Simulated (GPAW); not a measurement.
# Calculated records

## Ballistic transport through a Re chain with one Cu atom in line, cheap and dear

The cell holds 15 atoms: 14 Re and 1 Cu. Its edges and angles: a = 9.000 Å, b = 9.000 Å, c = 33.800 Å, α = 90.0°, β = 90.0°, γ = 90.0°. Regions: left lead, 7 atoms (7 Re); channel, 1 atom (1 Cu); right lead, 7 atoms (7 Re). Vacuum lies along a and b. The structure is stacked along c, and the current runs across the ab planes.

```yaml
method: GPAW LCAO, PAW setups; Landauer transmission from Green's functions with principal layers (ASE), zero bias (and 1 further level or step)
program: GPAW 26.7.0
settings_of_one_run: DZP basis, PBE, grid spacing 0.2 Å, smearing width 0.1 eV, energies (-3, 3, 0.075) eV, broadening 0.0001 eV, 1×1×3 SCF mesh, 10 k-points along the leads, period 11.25 Å, temperature 300 K, bias (0.1, 0.2, 0.5, 1, 1.5, 2) V
cost: 6 runs, 26 min in all on 1 thread of AMD EPYC 7R43, shared host (the runs of this entry)
notes: The geometry was built from estimated bond lengths and not relaxed, so the numbers describe this model structure. The run had no spin polarisation, so a magnetic state, which chains and small molecules with open shells often have, wasn’t tested. Spin-orbit coupling is left out, which matters for the heavy atoms here. The currents use the zero-bias T(E) throughout, which holds only while the bias is small against the distance to the nearest feature.
conductance: 1.69 G₀
transmission_at_the_fermi_level_mean_of_the_spins: 1.69
thermopower: about 0 (under 1.5 μV/K)
```

In the dzp basis the junction conducts 1.69 G₀ at 300 K, with T = 1.69 a spin at the Fermi level; the szp basis reaches that conductance within 10 %. At the Fermi level the three most open eigenchannels pass 0.97, 0.32 and 0.32.

[Logs are printed without paths, hosts, clocks, repeated set-up lines and the standing remarks that a program may print on its own settings, such as how far it seeks lower states.]

[Hosts, paths, dates, database ids (printed as entryN), source tags and the programs' standing remarks are cut or masked in the printed files.]
